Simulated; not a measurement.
# CaO (model cell, started as wurtzite): vibrational entropy S against temperature, fitted and tested on a withheld row

System: CaO (model cell, started as wurtzite), 2 Ca and 2 O in the cell, space group P6_3/mmc. Cell as run: a = 3.956, b = 3.956, c = 4.743 Å, angles 90.0, 90.0, 120.0°, 4 atoms. From the study “CaO (model cell, started as wurtzite): from the cell to its phonons”.

Method: DFT PBEsol, scalar-relativistic, plane waves, PAW; PAW set soft_1. Settings shared by all rows: cutoff 420 eV, 9×9×6 k-mesh, 3×3×2 q-mesh, fixed occupations, PAW set soft 1. The program's warnings: phonon interpolation lacks quadrupole term. Without the field, the optical modes at Γ span 201 to 379 cm⁻¹. With the macroscopic field of the longitudinal modes the top of the zone-centre spectrum lies at 558 cm⁻¹, against 379 cm⁻¹ without it. The starting cell was built on a prototype and not taken from a measurement, so the phase need not exist. These are harmonic frequencies at zero temperature: anharmonic shifts, linewidths and thermal expansion are left out.

Harmonic thermodynamic functions per atom, from the density of states. Interpolated from a 3×3×2 q mesh.

Results; the value marked ? is withheld:

| temperature (K) | vibrational entropy S (J/mol-atom/K) |
| --- | --- |
| 0 | 0.00 |
| 50 | 0.79 |
| 100 | 3.95 |
| 200 | 12.74 |
| 300 | 20.51 |
| 400 | 26.76 |
| 500 | 31.88 |
| 600 | 36.18 |
| 700 | 39.87 |
| 800 | 43.10 |
| 900 | 45.97 |
| 1000 | ? |

Q: Fit the rows given and predict the vibrational entropy S at temperature = 1000 K.

**Law.** At high temperature the harmonic entropy is S = 3R [ln(T/θ₀) + 1] + b/T², with kθ₀ the geometric mean of ħω, so S − 3R ln T is a straight line in 1/T² (3R = 24.943 J/(mol K), T in K). Only rows from 300 K up are used. In symbols, S − 3R ln T = c0 + c1 (10⁴/T²), with vibrational entropy S in J/mol-atom/K.

**Fit.** Least squares on 7 rows: the means are 0.0413953 for 10⁴/T² and -123.12 for S − 3R ln T; the sums about the means are Sxx = 0.00744136 and Sxy = 0.146443. So c1 = Sxy/Sxx = 19.6797 and c0 = -123.12 − c1 × 0.0413953 = -123.935.

| temperature (K) | 10⁴/T² | S − 3R ln T | computed | fit | computed − fit |
| --- | --- | --- | --- | --- | --- |
| 300 | 0.11111 | -121.7617 | 20.51 | 20.523 | -0.013 |
| 400 | 0.0625 | -122.6875 | 26.76 | 26.742 | 0.018 |
| 500 | 0.04 | -123.1335 | 31.88 | 31.866 | 0.014 |
| 600 | 0.027778 | -123.3812 | 36.18 | 36.173 | 0.007 |
| 700 | 0.020408 | -123.5362 | 39.87 | 39.873 | -0.003 |
| 800 | 0.015625 | -123.6369 | 43.10 | 43.109 | -0.009 |
| 900 | 0.012346 | -123.7049 | 45.97 | 45.983 | -0.013 |

The intercept is 3R (1 − ln θ₀), so θ₀ = exp(1 − c0/3R) = 391 K, or 272 cm⁻¹.

**Prediction.** At temperature = 1000 K, 10⁴/T² = 0.01, the fit gives S − 3R ln T = -123.7382, so the law predicts 48.565 J/mol-atom/K. The computed value is 48.55 J/mol-atom/K, 0.015 below the prediction (under 0.1 % of it). The row lies beyond the fitted rows, so this is an extrapolation.

Run time: 3.5 min on 4 threads of Arm Neoverse V1, shared host (DFPT phonons, PBEsol, CaO, 4 atoms, k-mesh 9×9×6, cutoff 420 eV, q-mesh 3×3×2).

[Hosts, paths, dates, database ids (printed as entryN), source tags and the programs' standing remarks are cut or masked in the printed files.]
